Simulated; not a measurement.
# Simulated STM of C2H4 on Mg(0001), bridge site, part 2 of 2

Wanted: filled- and empty-state images of C2H4 on Mg(0001), bridge site.

Plane-wave DFT, PBE-D3(BJ), built-in PAW (the session's first sound run).

So far, work function, upper face (eV): step 2 (relaxation) 3.60.

### Step 3. Images and spectra (continued)

Band density in the cb plane at fractional x = 0.222, with atoms of Mg and C and H within 0.2 Å of it.

Ten steps, logarithmic in the rise over the least value, from '0' (0.00 × 1e-2 Å⁻³) to '9' (3.56 × 1e-2 Å⁻³), each cell a mean:
```
99999888899999998642575775321000000000000000
99998788899999998752243444311000000000000000
99998899889999998753110222210000000000000000
99998787899999998764210111100000000000000000
99999888999999998765321000000000000000000000
88899999998889998865421100000000000000000000
88899999998888998875432100000000000000000000
88999999999889998875432100000000000000000000
99999888999999999876432100000000000000000000
99998788899999998876432100000000000000000000
99998898899999998876432100000000000000000000
99998788899999999876432100000000000000000000
99999888999999999876432100000000000000000000
88999999999888998876432100000000000000000000
88899999999888998876432100000000000000000000
88999999999889998876432100000000000000000000
99999888999999999876432100000000000000000000
99998788899999999875432100000000000000000000
99998898899999998875431000000000000000000000
99998787899999998765421000000000000000000000
99999988999999998765323321100000000000000000
88899999998889998764345543210000000000000000
88899999998888988754577765321000000000000000
88899999998899998643698886421000000000000000
```
Columns run along c (16.0 Å, from fractional 0.35 to 0.99 of the cell), rows up along b (9.6 Å). Atoms in or near the plane, at fractional coordinates: Mg at (0.44, 0.22), Mg at (0.44, 0.55), Mg at (0.44, 0.89), C at (0.67, 0.01), H at (0.68, 0.12).

By hand: a state at energy E under a flat barrier decays with κ = 0.512 √(barrier in eV) Å⁻¹. For the window at +0.05 V the mean barrier is 3.63 − (+0.03) = 3.60 eV, so κ = 0.97 Å⁻¹ for states at the zone centre; the fit gives 1.06 Å⁻¹. It is larger, as for states with momentum along the surface, which decay faster.

Over the biases and setpoints the corrugation runs from 1.1 to 3.2 Å.

### Step 4. The same run with other settings

A run with a changed input: it repeats the earlier run that gave the images with kpoints.mp_grid.grid from [6, 6, 1] to [2, 2, 1]; its output block differs too.

input.yaml reads:

```yaml
crystal:
  lattice:
    - [9.63, 0.0, 0.0]
    - [4.815, 8.3398246384, 0.0]
    - [0.0, 0.0, 25.11304]
  atoms:
    - { symbol: Mg, position: [1.7e-09, 0.0, 0.338469576] }
    - { symbol: Mg, position: [1.7e-09, 0.33333333, 0.338469576] }
    - { symbol: Mg, position: [-3.3e-09, 0.66666667, 0.338469576] }
    - { symbol: Mg, position: [0.3333333317, 0.0, 0.338469576] }
    - { symbol: Mg, position: [0.3333333317, 0.33333333, 0.338469576] }
    - { symbol: Mg, position: [0.3333333317, 0.66666667, 0.338469576] }
    - { symbol: Mg, position: [0.6666666667, 0.0, 0.338469576] }
    - { symbol: Mg, position: [0.6666666717, 0.33333333, 0.338469576] }
[... 21 atom lines left out ...]
    - { symbol: H, position: [0.2360554444, 0.1193716125, 0.6760058975] }
    - { symbol: H, position: [0.3470568565, 0.8970583019, 0.6722883474] }
    - { symbol: H, position: [0.9779062764, 0.1193716125, 0.6760058975] }
    - { symbol: H, position: [0.0892181749, 0.8970583019, 0.6722883474] }
kpoints:
  mp_grid: { grid: [2, 2, 1] }
hamiltonian:
  xc: pbe
  dispersion: d3bj
scf:
  occupations: { method: fermi_dirac, width: 0.05 }
  convergence: { dr2_threshold: 1.0e-09 }
  n_extra_bands: 58
efield:
  axis: 3
  dipole_correction: true
  ramp_position: 0.97
  ramp_width: 0.06
output:
  band_densities: [{ e_range: [-0.4, 0] }, { e_range: [0, 0.4] }]
  write_potential: true
  write_density: true
  volumetric_format: npy
basis:
  ecutwfc: "600 eV"
```

Command:

```sh
$ dft run input.yaml --threads 4 --pin off --max-ram 12288MiB --backend cpu --events-out ev --progress --plain --runs-dir out
```

Elapsed: 48 s, on 4 threads of Arm Neoverse V2, shared host; peak memory 7.8 GiB.

| quantity | this run | earlier run | difference |
| --- | --- | --- | --- |
| work function, upper face (eV) | 3.649 | 3.627 | 0.022 |
| work function, lower face (eV) | 3.831 | 3.797 | 0.034 |
| dipole along the normal (e·Å) | 0.08072 | 0.07556 | 0.0052 |
| decay constant at -0.4 V (Å⁻¹) | 1.084 | 1.088 | -0.0040 |
| corrugation at -0.4 V, setpoint from 3 Å (Å) | 1.277 | 1.303 | -0.026 |
| decay constant at +0.4 V (Å⁻¹) | 1.082 | 1.065 | 0.017 |
| corrugation at +0.4 V, setpoint from 3 Å (Å) | 2.266 | 1.557 | 0.71 |

What moves beyond 0.01 in its unit (for the dipole 0.5 % and 5e-5 e·Å, for corrugations under 0.1 Å a tenth of their size): corrugation at +0.4 V, setpoint from 3 Å (+0.709 Å), dipole along the normal (+0.00515 e·Å), work function, lower face (+0.0341 eV), corrugation at -0.4 V, setpoint from 3 Å (-0.0261 Å) and work function, upper face (+0.0225 eV), among others.

The change shows in the results, which are not taken further.

### Step 5. The same run with other settings

This step: plane-wave DFT, PBE-D3(BJ), built-in PAW; Tersoff-Hamann images, but for the change named below.

Another changed input: it repeats the earlier run that gave the images with hamiltonian.xc from pbe to r2scan, magnetization to spin_polarized: true and scf.mixing.preconditioner to kerker_dos; its output block differs too.

input.yaml reads:

```yaml
crystal:
  lattice:
    - [9.63, 0.0, 0.0]
    - [4.815, 8.3398246384, 0.0]
    - [0.0, 0.0, 25.11304]
  atoms:
    - { symbol: Mg, position: [1.7e-09, 0.0, 0.338469576], spin: 0.5 }
    - { symbol: Mg, position: [1.7e-09, 0.33333333, 0.338469576], spin: -0.5 }
    - { symbol: Mg, position: [-3.3e-09, 0.66666667, 0.338469576], spin: 1.0 }
    - { symbol: Mg, position: [0.3333333317, 0.0, 0.338469576], spin: -0.5 }
    - { symbol: Mg, position: [0.3333333317, 0.33333333, 0.338469576], spin: 2.0 }
    - { symbol: Mg, position: [0.3333333317, 0.66666667, 0.338469576], spin: -2.0 }
    - { symbol: Mg, position: [0.6666666667, 0.0, 0.338469576], spin: -1.0 }
    - { symbol: Mg, position: [0.6666666717, 0.33333333, 0.338469576], spin: -1.0 }
[... 21 atom lines left out ...]
    - { symbol: H, position: [0.2360554444, 0.1193716125, 0.6760058975], spin: 0.5 }
    - { symbol: H, position: [0.3470568565, 0.8970583019, 0.6722883474], spin: -4.0 }
    - { symbol: H, position: [0.9779062764, 0.1193716125, 0.6760058975], spin: 1.0 }
    - { symbol: H, position: [0.0892181749, 0.8970583019, 0.6722883474], spin: 1.0 }
kpoints:
  mp_grid: { grid: [6, 6, 1] }
hamiltonian:
  xc: r2scan
  dispersion: d3bj
scf:
  occupations: { method: fermi_dirac, width: 0.05 }
  convergence: { dr2_threshold: 1.0e-09 }
  n_extra_bands: 58
  mixing: { preconditioner: kerker_dos }
efield:
  axis: 3
  dipole_correction: true
  ramp_position: 0.97
  ramp_width: 0.06
output:
  band_densities: [{ e_range: [-0.4, 0] }, { e_range: [0, 0.4] }]
  write_potential: true
  write_density: true
  volumetric_format: npy
basis:
  ecutwfc: "600 eV"
magnetization:
  spin_polarized: true
```

Elapsed: 2.3 s, on 4 threads; peak memory 0.42 GiB.

The input was rejected at the start.

### Step 6. What came out

- work function: 3.63 eV
- filled states, sample bias -0.05 V, setpoint the mean density at 3 Å: corrugation 1.4 Å, highest over C
- filled states, sample bias -0.05 V, setpoint the mean density at 5 Å: corrugation 1.2 Å, highest over C
- filled states, sample bias -0.4 V, setpoint the mean density at 3 Å: corrugation 1.3 Å, highest over C
- filled states, sample bias -0.4 V, setpoint the mean density at 5 Å: corrugation 1.1 Å, highest over C
- filled states, sample bias -1.2 V, setpoint the mean density at 3 Å: corrugation 1.4 Å, highest over C
- filled states, sample bias -1.2 V, setpoint the mean density at 5 Å: corrugation 1.1 Å, highest over C
- empty states, sample bias +0.05 V, setpoint the mean density at 5 Å: corrugation 3.2 Å, highest over C
- empty states, sample bias +0.4 V, setpoint the mean density at 3 Å: corrugation 1.6 Å, highest over C
- empty states, sample bias +0.4 V, setpoint the mean density at 5 Å: corrugation 1.4 Å, highest over C
- empty states, sample bias +1.2 V, setpoint the mean density at 3 Å: corrugation 1.5 Å, highest over C
- empty states, sample bias +1.2 V, setpoint the mean density at 5 Å: corrugation 1.3 Å, highest over C

The bright spots lie over C in the filled states and over C in the empty states, with corrugations from 1.1 to 3.2 Å. Between 3 and 5 Å the density falls as exp(−2κz) with κ from 1.06 to 1.10 Å⁻¹, so the current drops by a factor of 8.3 to 9.1 per ångström. Windows of 0.1 eV or less hold few states of the mesh, so their images are sensitive to sampling. The Tersoff-Hamann model takes an s-wave tip and leaves out forces between tip and sample. The in-plane cell was held at the value typed in, not relaxed.

[Logs are printed without paths, hosts, clocks, repeated set-up lines and the standing remarks that a program may print on its own settings, such as how far it seeks lower states.]

[Hosts, paths, dates, database ids (printed as entryN), source tags and the programs' standing remarks are cut or masked in the printed files.]
